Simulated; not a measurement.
# Hf/MoSe2/Hf: predicting the conductance of a thicker barrier

Set-up. Plane waves with PAW datasets, PBE. Interfaces are relaxed in a short slab (with D3(BJ) where the barrier is layered), set between ideal electrode layers that go on as semi-infinite leads, and the zero-bias conductance G at 300 K comes from T(E) on a typed mesh. The error is the largest of the program's estimates from energy step, mesh, the leads' potential steps and neutrality; its separate bound for narrow resonances between the energies solved isn't counted and can be far larger. The lower electrode is Hf (hcp 0001), the upper Hf (hcp 0001) and the barrier MoSe2 (3R layers), on a net of side 3.3 Å; d is the distance between the electrodes' last planes.

What is known so far:

| planes in the barrier | d (Å) | G (S/m²) | error (%) | lead step (meV) |
| --- | --- | --- | --- | --- |
| 6 | 14.00 | 1.31e13 | 38 | 28 |
| 9 | 20.28 | 2.28e11 | 43 | 28 |

Q: A further run has 12 planes, d = 26.55 Å. Fit G ∝ exp(−βd) to the rows shown and predict its conductance.

A: Through two points, β = ln(1.31e13 / 2.28e11) / (20.28 − 14.00) = 4.05 / 6.28 = 0.644 Å⁻¹. From the last point shown, G = 2.28e11 × exp(−0.644 × 6.27) = 4.01e9 S/m².

Check: The run gave 4.50e9 S/m², with an error estimate of 44 % and a lead step of 28 meV. The prediction is 0.892 times that, too low by 11 %. That lies within the runs' own error estimates, carried through the fit.

**Limits.** The interfaces are ideal, one cell wide, strained to a common net and relaxed from one registry with their symmetry kept. PBE's gaps are too small, so true decay constants are likely larger where the Fermi level lies deep in a gap. No spin-orbit coupling, phonons, disorder or image charges enter. The rows shown are chosen by tests on error estimates (under 100 to 120 %), lead steps (under 150 meV, though the program warns over 25), intact interfaces and, for fits, a steady trend in the rows shown; the data set holds 414 series of this kind, and not all pass.

Wall times in the study that this comes from, which may hold more runs than are used here (cutoff 420 eV), all on 4 threads of Arm Neoverse V2, shared host:

| run | level | formula | atoms | k-mesh | wall time |
| --- | --- | --- | --- | --- | --- |
| cell relaxation | PBE+D3(BJ) | Hf | 2 | 12×12×6 | 4.4 s |
| relaxation of atoms | PBE+D3(BJ) | Hf4MoSe2 | 14 | 8×8×1 | 3.1 min |
| SCF and transmission | PBE | Hf11MoSe2 | 28 | 12×12×1 | 9.5 min |
| SCF and transmission | PBE | Hf22Mo3Se6 | 31 | 12×12×1 | 11 min |
| SCF and transmission | PBE | Hf11Mo2Se4 | 34 | 12×12×1 | 14 min |
